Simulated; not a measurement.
Computed results, one entry a study.

```
! title: 2H-CrSeTe monolayer in a perpendicular field
! method: plane-wave DFT, PBE-D3(BJ), built-in PAW (and 1 further level or step)
! program: unnamed code
! settings of one run: cutoff 420 eV, 18×18×1 k-mesh, smearing width 0.02585 eV, 1 layers, stack 2H-CrSeTe monolayer
! cost: 4 runs, 7.5 min in all on 2 threads of Arm Neoverse N1, shared host (the runs of this entry)
! notes: This run has no spin polarisation, although Cr can carry a moment. The program’s warnings: dispersion switch in reach and xc potential rough in thin density. Semilocal functionals give gaps that are too small, and excitons are not included. The main runs have no spin polarisation; a magnetic state could lie lower and would change these results. Spin-orbit coupling is left out, which matters for the bands of elements this heavy.
! gap without field: 0.392 eV
! ionisation energy, upper face: 5.39 eV
! electron affinity, upper face: 5.00 eV
! step between the vacuum levels: 0.779 eV
! equivalent conductor thickness, atoms held: 5.81 Å
CELL_PARAMETERS angstrom
3.45158 0.00000 0.00000
-1.72579 2.98915 0.00000
0.00000 0.00000 21.28654
ATOMIC_POSITIONS crystal
Te 0.33333 0.66667 0.42280
Cr 0.00000 0.00000 0.50656
Se 0.33333 0.66667 0.57720
```

[Logs are printed without paths, hosts, clocks, repeated set-up lines and the standing remarks that a program may print on its own settings, such as how far it seeks lower states.]

[Hosts, paths, dates, database ids (printed as entryN), source tags and the programs' standing remarks are cut or masked in the printed files.]

[Maps of the electrostatic potential energy from the program leave out the sawtooth potential of an applied field or a dipole correction, so their vacuum need not be flat; planar profiles and work functions include it.]
